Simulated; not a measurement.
# Zn(0001) / 1 layer Os(0001) / Zn(0001): conductance against the functional

Aim: how far does the functional move the conductance of Zn(0001) / 1 layer Os(0001) / Zn(0001), and what does each rung cost?

Program: an electronic-structure code. Level of theory: plane-wave DFT, LDA, PAW files; ballistic transport by layer matching (Landauer), zero bias, in the first sound run; inputs show where later runs differ. Results are calculated unless marked as measured.

### 1. Set-up

The cell holds 10 atoms: 9 Zn and 1 Os. Its edges and angles: a = 2.665 Å, b = 2.665 Å, c = 24.534 Å, α = 90.0°, β = 90.0°, γ = 120.0°. It derives from Zn and Os. Regions: lead, 9 atoms (9 Zn); films, 1 atom (1 Os). The structure is stacked along c, and the current runs across the ab planes.

Coordinates:

```cif
data_structure
_symmetry_space_group_name_H-M 'P 1'
_symmetry_Int_Tables_number 1
_cell_length_a 2.6648
_cell_length_b 2.6648
_cell_length_c 24.5338
_cell_angle_alpha 90.000
_cell_angle_beta 90.000
_cell_angle_gamma 120.000
_cell_volume 150.88
loop_
_atom_site_label
_atom_site_type_symbol
_atom_site_fract_x
_atom_site_fract_y
_atom_site_fract_z
_atom_site_occupancy
Zn1 Zn 0.33333 0.66667 0.05041 1
Zn2 Zn 0.66667 0.33333 0.15122 1
Zn3 Zn 0.33333 0.66667 0.25203 1
Zn4 Zn 0.66667 0.33333 0.35285 1
Os5 Os 0.33333 0.66667 0.44959 1
Zn6 Zn 0.66667 0.33333 0.54634 1
Zn7 Zn 0.33333 0.66667 0.64715 1
Zn8 Zn 0.66667 0.33333 0.74797 1
Zn9 Zn 0.33333 0.66667 0.84878 1
Zn10 Zn 0.66667 0.33333 0.94959 1
```

### 2. Rung 1

This rung of a ladder sets the functional to lda, with a cutoff of 420 eV. Energies from -0.27 to 0.27 eV in steps of 0.036 eV cover the slope of the Fermi function at 300 K, so the program can form a conductance.

Contents of input.yaml:

```yaml
crystal:
  lattice:
    - [2.6648, 0.0, 0.0]
    - [-1.3324, 2.307784496, 0.0]
    - [0.0, 0.0, 24.5337975388]
  atoms:
    - { symbol: Zn, position: [0.3333333333, 0.6666666667, 0.0504069946] }
    - { symbol: Zn, position: [0.6666666667, 0.3333333333, 0.1512209838] }
    - { symbol: Zn, position: [0.3333333333, 0.6666666667, 0.252034973] }
    - { symbol: Zn, position: [0.6666666667, 0.3333333333, 0.3528489622] }
    - { symbol: Os, position: [0.3333333333, 0.6666666667, 0.4495930054] }
    - { symbol: Zn, position: [0.6666666667, 0.3333333333, 0.5463370486] }
    - { symbol: Zn, position: [0.3333333333, 0.6666666667, 0.6471510378] }
    - { symbol: Zn, position: [0.6666666667, 0.3333333333, 0.747965027] }
    - { symbol: Zn, position: [0.3333333333, 0.6666666667, 0.8487790162] }
    - { symbol: Zn, position: [0.6666666667, 0.3333333333, 0.9495930054] }
kpoints:
  mp_grid: { grid: [14, 14, 2] }
hamiltonian:
  xc: lda
scf:
  occupations: { method: fermi_dirac, width: 0.1 }
output:
  transmission:
    leads: [[0, 2]]
    kmesh: [20, 20]
    e_range: [-0.27, 0.27]
    de: 0.036
```

Launch:

```console
> dft run input.yaml --threads 4 --pin off --max-ram 8192MiB --backend cpu --events-out ev --progress --plain --runs-dir out
```

Numbers of over 12 decimals in the logs are rounded to 6 here.

The log of the run:

```text
Engine: dft, x86_64-unknown-linux-gnu
Pseudopotentials: kind: paw
Pseudopotential: Zn, paw, valence charge 12, recommended cutoff 420 eV (normal), Zn.paw
Pseudopotential: Os, paw, valence charge 16, recommended cutoff 420 eV (normal), Os.paw
Functional definition: SPW92
  exchange = slater_x
  correlation = pw_c
Crystal: 10 atoms, lattice volume = 150.878 Å³
Basis set: ecut = 420 eV, 3003 PW (Γ)
Bands: 75, of which v1, the nominal top of the filled ones, is band 62 counted from 1 (61 counted from 0)
Symmetry: 12 space group operations
Space group: P-6m2 (ITA 187), of the structure as read, at distance tolerance 5.3e-5 Å
k-points: 48 of 392 (time reversal used)
Non-local potential: Zn, projectors of the file, l = 0: 2, l = 1: 2, l = 2: 3, l = 3: 1
Non-local potential: Os, projectors of the file, l = 0: 3, l = 1: 2, l = 2: 2, l = 3: 1
PAW form: soft (Blöchl's): semilocal exchange-correlation on the pseudo side does not see the compensation charge
PAW frozen core: Zn, regenerated for the run's functional, and the local potential with it (the file was generated under x = pbe(κ = 0.804, μ = 0.219515), c = pbe(β = 0.066725))
PAW frozen core: Os, regenerated for the run's functional, and the local potential with it (the file was generated under x = pbe(κ = 0.804, μ = 0.219515), c = pbe(β = 0.066725))
PAW one-centre angular grid: Zn, 590 points (default); XC on 64 Gauss nodes
PAW one-centre angular grid: Os, 590 points (default); XC on 64 Gauss nodes
Initial density: superposition of atomic densities (neutral atoms: chi_scale 0, normalization atom), corrected by the library's trained network
Initial wavefunctions: pseudopotential atomic-orbital guess
Functional: x = slater, c = lda
SCF iter   1: F=—  HF=-40333.576031 eV  |F-HF|=—  |Δ(HF+E_count)|=         —  Δρ=6.75e-3  dr2=3.20e-1  ethr=1.77e-3  ⟨swp⟩=7.8  Hψ=14662  notcnv=0  defer=58
preconditioner: auto → Kerker (q_TF=auto, 2.641 Å⁻¹)  [metal: Δε(μ)=0.023 eV  Ē_g=10.685 eV  σ=0.100 eV  W_gap=0.06  n_scr=20 (ndim 8)  ℏωp=32.6 eV  f_vac=0.000  D(μ)=3.81/eV (n_scr^D=16)]
SCF iter   2: F=—  HF=-40333.567251 eV  |F-HF|=—  |Δ(HF+E_count)|=   8.78e-3  Δρ=2.80e-3  dr2=2.28e-1  ethr=2.58e-4  ⟨swp⟩=1.0  Hψ=4179  notcnv=0  defer=66
SCF iter   3: F=—  HF=-40333.563049 eV  |F-HF|=—  |Δ(HF+E_count)|=   4.20e-3  Δρ=2.17e-3  dr2=8.08e-2  ethr=1.84e-4  ⟨swp⟩=1.0  Hψ=3492  notcnv=0  defer=66
SCF iter   4: F=—  HF=-40333.559723 eV  |F-HF|=—  |Δ(HF+E_count)|=   3.33e-3  Δρ=1.20e-3  dr2=4.98e-3  ethr=6.51e-5  ⟨swp⟩=1.0  Hψ=3514  notcnv=0  defer=66
SCF iter   5: F=—  HF=-40333.559509 eV  |F-HF|=—  |Δ(HF+E_count)|=   2.14e-4  Δρ=2.66e-4  dr2=7.79e-4  ethr=4.02e-6  ⟨swp⟩=2.2  Hψ=5500  notcnv=0  defer=66
SCF iter   6: F=—  HF=-40333.559450 eV  |F-HF|=—  |Δ(HF+E_count)|=   5.95e-5  Δρ=7.91e-5  dr2=4.11e-5  ethr=6.29e-7  ⟨swp⟩=2.1  Hψ=6031  notcnv=0  defer=66
SCF iter   7: F=—  HF=-40333.559458 eV  |F-HF|=—  |Δ(HF+E_count)|=   8.01e-6  Δρ=8.42e-5  dr2=8.49e-6  ethr=3.31e-8  ⟨swp⟩=2.0  Hψ=5752  notcnv=0  defer=70
SCF iter   8: F=—  HF=-40333.559453 eV  |F-HF|=—  |Δ(HF+E_count)|=   4.47e-6  Δρ=1.67e-5  dr2=2.75e-6  ethr=6.85e-9  ⟨swp⟩=2.0  Hψ=6131  notcnv=0  defer=70
SCF iter   9: F=—  HF=-40333.559453 eV  |F-HF|=—  |Δ(HF+E_count)|=   1.25e-8  Δρ=5.02e-6  dr2=1.09e-7  ethr=2.22e-9  ⟨swp⟩=1.2  Hψ=3892  notcnv=0  defer=70
SCF iter  10: F=-40333.559453 eV  HF=-40333.559453 eV  |F-HF|=1.60e-8  |Δ(HF+E_count)|=   1.19e-8  Δρ=1.92e-6  dr2=1.66e-8  ethr=8.06e-11  ⟨swp⟩=9.3  Hψ=13208  notcnv=0
SCF 1 converged in 10 iterations: F = -40333.559453 eV  dr2 = 1.66e-8
  greatest PAW one-centre occupation: 1.000 electrons in one spin orbital (limit 2), on the Os atom at site 4 (counted from 0), in its partial waves of l = 0
transmission: 143 of 1408 steps passed
transmission: 283 of 1408 steps passed
[...]
transmission: 1408 of 1408 steps passed
SCF converged after 10 iterations
Free energy (F): -40333.559453 eV
Harris-Foulkes:  -40333.559453 eV  (|F-HF|=1.60e-8)
Internal energy: -40333.430948 eV  (E = F + TS)
E sigma→0 (E₀):  -40333.495201 eV
Entropy (-TS):   -0.128505 eV (-12.851 meV/atom)
Fermi energy:    11.940876 eV
--- Per-component energies (eV) ---
  E_band       = 255.243884
  E_kinetic    = 1745.061637
  E_local      = -15899.469498  (includes V_loc(G=0)·N_el)
  E_nonlocal   = 5526.237109
  E_hartree    = 6704.209685
  E_xc         = -1488.018284
  E_vxc        = -769.302916  (∫ρ·V_xc dr)
  E_paw        = -24528.255169  (= ΣΔE_a)
  E_vpaw       = -3755.696149  (= ΣTr[D̂ρ^β])
  E_aug_tail   = -0.003398  (compensation charges beyond the density's cutoff)
  E_ewald      = -12407.570035
  E_core_change = 14.377006  (= ΣΔE_core)
  E_smearing   = -0.128505  (= −TS)
  E_closure    = 0.000000  (closes the sum)
  Σ components = -40333.559453   (vs F -40333.559453, Δ=0.00e0)
--- Band table (eV; the first three rows and the last of 48) ---
  k-point 0: bands = [... 58 lower, 7.4008, 8.6210, 9.7770, 9.8171, 9.8171, 11.7863, 12.6864, 12.9986, ... 9 higher]
  k-point 1: bands = [... 58 lower, 7.6200, 8.2392, 9.8171, 9.8171, 10.2501, 11.1483, 12.9986, 12.9986, ... 9 higher]
  k-point 2: bands = [... 58 lower, 7.5564, 8.7967, 9.6498, 9.8901, 10.0101, 11.7358, 12.8091, 12.9369, ... 9 higher]
  k-point 47: bands = [... 58 lower, 11.8885, 12.0200, 12.2592, 12.6218, 12.9436, 13.5181, 13.6182, 13.6747, ... 9 higher]
--- Transmission ---
  basis      : 55 plane waves across, 32 finite elements along
  points     : 44, standing for a mesh of 20 x 20
  filling    : by the input's occupations and mesh, since the crystals that have channels conduct as metals do. If one of these is a semiconductor, that mesh has misplaced its level
  energies   : 16 from -0.270000 to 0.270000 eV about the Fermi level, 0.036000 eV apart; the leads are filled to 0.000000 eV, and channels, transmission and decay are at 0.018000 eV
  crystal 0  : Zn2, at the sites [0, 2], period 4.9467 Å, over 22.26 Å; its Hamiltonian steps by up to 36.5 meV: too much for a lead, lay more layers or, if its atoms are ordered, name the step of that order
    offset         : up to 0.0000 Å between an atom of the period and one for which it stands
    filled         : 43.9 meV under the level at which it is neutral
    channels       : 7.225000e-1 a spin
    conductance    : 8.9355e14 S/m² at 300 K; may be off by some 0.0 % by where its bands' edges are placed, 16.7 % from the k-mesh, 0.9 % from the distance to neutral
    slowest decay  : 0.0117 /Å at (0.2500, 0.1000)
  junction   : crystal 0 to crystal 0, -0.70 to 18.89 Å
    transmission   : 3.485758e-1 a spin
    conductance    : 4.3891e14 S/m² at 300 K (3.7788e14 on every other point, 4.3931e14 on every other energy)
    error estimate : 0.1 % from the energy spacing and 0.0 % from band edges of the leads and from resonances (wavevectors taken as independent; lower de), 18.3 % from the k-mesh, 8.5 % from the steps of its leads' Hamiltonians or their offsets (lay more layers), 0.2 % from the distance to neutral
    resistance     : 1.1593e-3 Ω µm² beyond half of each lead's own
```

It took 10 s on 4 threads of AMD EPYC 9R45, shared host; peak memory 0.82 GiB; 37 s of CPU time.

Numbers from this step:

* free energy: -40333.5595 eV
* energy at zero smearing: -40333.4952 eV
* Fermi energy: 11.94 eV
* cell area: 6.150 Å²
* step of the lead's potential: 36.5 meV
* ballistic conductance of the lead: 8.94e14 S/m²
* estimated errors of the lead's conductance: 0, 16.7, 0.9 % (band edges, k-mesh, distance from neutral)
* lead conductance per cell: 0.7092 G₀
* conductance of the junction: 4.39e14 S/m²
* junction conductance per cell: 0.3484 G₀
* estimated errors of the junction's conductance: 0.1, 0, 18.3, 8.5, 0.2 % (energy step, band edges, k-mesh, leads' steps, distance from neutral)
* area resistance that the stack adds (contact term taken off, spin by spin): 1.159 fΩ m²

Per spin. Transmission, zone mean against energy, zero at the Fermi level:

```csv
energy (eV),"transmission, zone mean"
-0.270,0.321
-0.234,0.331
-0.198,0.332
-0.162,0.338
-0.126,0.339
-0.090,0.343
-0.054,0.347
-0.018,0.350
0.018,0.349
0.054,0.348
0.090,0.351
0.126,0.355
0.162,0.366
0.198,0.347
0.234,0.363
0.270,0.376
```

Per spin. Table of open channels, zone mean, lead by energy, zero at the Fermi level:

```csv
energy (eV),"open channels, zone mean, lead"
-0.270,0.677
-0.234,0.708
-0.198,0.723
-0.162,0.693
-0.126,0.693
-0.090,0.723
-0.054,0.693
-0.018,0.693
0.018,0.723
0.054,0.752
0.090,0.677
0.126,0.693
0.162,0.693
0.198,0.632
0.234,0.693
0.270,0.723
```

Transmission over k1 and k2. At -0.0180 eV from the Fermi level (the log's summary may quote the solved energy on the other side of it).

Ten even steps from '_' (0.000) to '@' (0.990):
```
______@@@@@@@@@@@@__________==####==____
____::______________::________::--::____
@@@@________....________@@@@==::::::::==
@@@@____--++++++++++--____@@@@##--::--##
@@@@____++****++++****++____@@@@##::::##
@@@@__..++**++==--==++**++..__@@@@==__==
@@@@__..++++==..____..==++++..__@@@@____
__@@____++++--____..____--++++____@@____
________++**==__..----..__==**++________
____::__--**++..__------__..++**--__::__
__________++**==__..----..__==**++______
______@@____++++--____..____--++++____@@
@@____@@@@__..++++==..____..==++++..__@@
@@==__==@@@@__..++**++==--==++**++..__@@
@@##::::##@@@@____++****++++****++____@@
@@##--::--##@@@@____--++++++++++--____@@
@@==::::::::==@@@@________....________@@
______::--::________::______________::__
______==####==__________@@@@@@@@@@@@____
______@@@@@@@@@@__________@@@@@@@@@@____
```
Columns: k1 (b1) from -0.5 to 0.45; rows upwards: k2 (b2) from -0.5 to 0.45.

The lead's potential steps by 36 meV from period to period, which the log calls too much for a lead. The program estimates the junction's conductance to 18 % from the k-mesh, 0.2 % from the leads' distance from neutral and 8.5 % from their steps.

By hand: 1/G − 1/G_lead = 1/0.4389 − 1/0.8935 = 1.16 fΩ m² with G in 10¹⁵ S/m².

### 3. Rung 2

This rung of a ladder sets the functional to pbesol, with a cutoff of 420 eV.

This step: plane-wave DFT, PBEsol, PAW files; ballistic transport by layer matching (Landauer), zero bias.

Edit input.yaml of step 2 so:

```diff
@@ -19,3 +19,3 @@
 hamiltonian:
-  xc: lda
+  xc: pbesol
 scf:
```

The log of the run:

```text
[...]
Crystal: 10 atoms, lattice volume = 150.878 Å³
Basis set: ecut = 420 eV, 3003 PW (Γ)
Bands: 75, of which v1, the nominal top of the filled ones, is band 62 counted from 1 (61 counted from 0)
Symmetry: 12 space group operations
[...]
k-points: 48 of 392 (time reversal used)
[...]
--- Transmission ---
  basis      : 55 plane waves across, 32 finite elements along
  points     : 44, standing for a mesh of 20 x 20
[...]
filled         : 38.1 meV under the level at which it is neutral
    channels       : 7.525000e-1 a spin
[...]
slowest decay  : 0.0315 /Å at (0.3500, 0.0500)
  junction   : crystal 0 to crystal 0, -0.70 to 18.89 Å
    transmission   : 3.557575e-1 a spin
[...]
resistance     : 1.1283e-3 Ω µm² beyond half of each lead's own
[key lines of the parts left out:]
SCF converged after 10 iterations
Free energy (F): -40778.271743 eV
Fermi energy:    12.168968 eV
```

Run time: 9.8 s. Hardware: 4 threads; peak memory 0.82 GiB; 37 s of CPU time.

Numbers from this step:

| Property | Result |
| --- | --- |
| free energy | -40778.2717 eV |
| energy at zero smearing | -40778.2080 eV |
| Fermi energy | 12.17 eV |
| step of the lead's potential | 41.6 meV |
| ballistic conductance of the lead | 9.07e14 S/m² |
| estimated errors of the lead's conductance | 0, 16.5, 0.2 % (band edges, k-mesh, distance from neutral) |
| lead conductance per cell | 0.7196 G₀ |
| conductance of the junction | 4.48e14 S/m² |
| junction conductance per cell | 0.3557 G₀ |
| estimated errors of the junction's conductance | 0.1, 6.6, 18, 34, 0.3 % (energy step, band edges, k-mesh, leads' steps, distance from neutral) |
| area resistance that the stack adds (contact term taken off, spin by spin) | 1.128 fΩ m² |

The conductance of the junction is 4.5e14 S/m², 2.1 % over the 4.4e14 S/m² of the last finished run, within the error estimates, leads' steps apart, of 18 and 18 %. The estimate from the leads' steps, 34 %, is larger still.

### 4. Rung 3

This rung of a ladder sets the functional to pbe, with a cutoff of 420 eV.

This step: plane-wave DFT, PBE, PAW files; ballistic transport by layer matching (Landauer), zero bias.

Edit input.yaml of step 3 so:

```diff
@@ -19,3 +19,3 @@
 hamiltonian:
-  xc: pbesol
+  xc: pbe
 scf:
```

The log of the run:

```text
[...]
Crystal: 10 atoms, lattice volume = 150.878 Å³
Basis set: ecut = 420 eV, 3003 PW (Γ)
Bands: 75, of which v1, the nominal top of the filled ones, is band 62 counted from 1 (61 counted from 0)
Symmetry: 12 space group operations
[...]
k-points: 48 of 392 (time reversal used)
[...]
--- Transmission ---
  basis      : 55 plane waves across, 32 finite elements along
  points     : 44, standing for a mesh of 20 x 20
[...]
filled         : 38.3 meV under the level at which it is neutral
    channels       : 7.525000e-1 a spin
[...]
slowest decay  : 0.0317 /Å at (0.3500, 0.0500)
  junction   : crystal 0 to crystal 0, -0.70 to 18.89 Å
    transmission   : 3.547298e-1 a spin
[...]
resistance     : 1.1332e-3 Ω µm² beyond half of each lead's own
[key lines of the parts left out:]
SCF converged after 9 iterations
Free energy (F): -41255.092403 eV
Fermi energy:    12.354795 eV
```

It took 9.9 s on 4 threads; peak memory 0.82 GiB.

This step gave:

```
free energy                                                                : -41255.0924 eV
energy at zero smearing                                                    : -41255.0287 eV
Fermi energy                                                               : 12.35 eV
step of the lead's potential                                               : 41.5 meV
ballistic conductance of the lead                                          : 9.06e14 S/m²
lead conductance per cell                                                  : 0.7187 G₀
conductance of the junction                                                : 4.47e14 S/m²
junction conductance per cell                                              : 0.3547 G₀
estimated errors of the junction's conductance                             : 0.1, 6.6, 18, 34.3, 0.3 % (energy step, band edges, k-mesh, leads' steps, distance from neutral)
area resistance that the stack adds (contact term taken off, spin by spin) : 1.133 fΩ m²
```

The conductance of the junction is 4.5e14 S/m², 0.28 % under the 4.5e14 S/m² of the last finished run, within the error estimates, leads' steps apart, of 18 and 18 %. The estimate from the leads' steps, 34 %, is larger still.

(Continued in part 2 of 2.)

[Logs are printed without paths, hosts, clocks, repeated set-up lines and the standing remarks that a program may print on its own settings, such as how far it seeks lower states.]

[Hosts, paths, dates, database ids (printed as entryN), source tags and the programs' standing remarks are cut or masked in the printed files.]
